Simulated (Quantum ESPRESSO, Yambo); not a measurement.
ZrS2 (1T monolayer), treated twice.

The cell holds 3 atoms: 1 Zr and 2 S. Cell: a = 3.686 Å, b = 3.686 Å, c = 16.000 Å, α = 90.0°, β = 90.0°, γ = 120.0°. Vacuum lies along c.

```xyz
3
Lattice="3.6857 0.0000 0.0000 -1.8428 3.1919 0.0000 0.0000 0.0000 16.0000" Properties=species:S:1:pos:R:3
Zr    0.0000    0.0000    8.0000
S     0.0000    2.1279    9.4485
S     1.8428    1.0640    6.5515
```

The structure was relaxed with PBE. The runs that relaxed it are not among those shown.

The first (Yambo, G0W0 on PBE, norm-conserving files, 6×6×1 mesh, 100 bands, screening to 108.8 eV, Godby-Needs plasmon pole) moved the gap on the mesh from 1.20 eV to 2.69 eV.

Question: What gap does the second give (Yambo, evGW0 on PBE, norm-conserving files, 6×6×1 mesh, 100 bands, screening to 108.8 eV, Godby-Needs plasmon pole, carried to self-consistency)?

3.00 eV, that is +0.31 eV from the first. Updating the levels in G widens the gap a little.

The many-body steps are scalar-relativistic: spin-orbit coupling is not in them.

Measured cost of this study's runs, whether or not they are used above (PBE, ZrS2, 3 atoms, cutoff 58 Ry), all on 4 MPI ranks of Arm Neoverse V1, shared host:

| program | run | k-mesh | bands | wall time |
| --- | --- | --- | --- | --- |
| Quantum ESPRESSO's pw.x | SCF | 9×9×1 | – | 12 s |
| Quantum ESPRESSO's pw.x | states at fixed density | 6×6×1 | 100 | 21 s |

Each time is that of one step. Some steps read the files of earlier runs, which need not all be listed here.

[Paths, hosts, dates, memory and timing lines, banners, echoed tables and standing remarks are left out of the program output.]

[Logs are printed without paths, hosts, clocks, repeated set-up lines and the standing remarks that a program may print on its own settings, such as how far it seeks lower states.]

[Runs of the session that timed out or met a known fault of the program may be left out.]

[Hosts, paths, dates, database ids (printed as entryN), source tags and the programs' standing remarks are cut or masked in the printed files.]

[This study's Quantum ESPRESSO runs used version 7.5.]
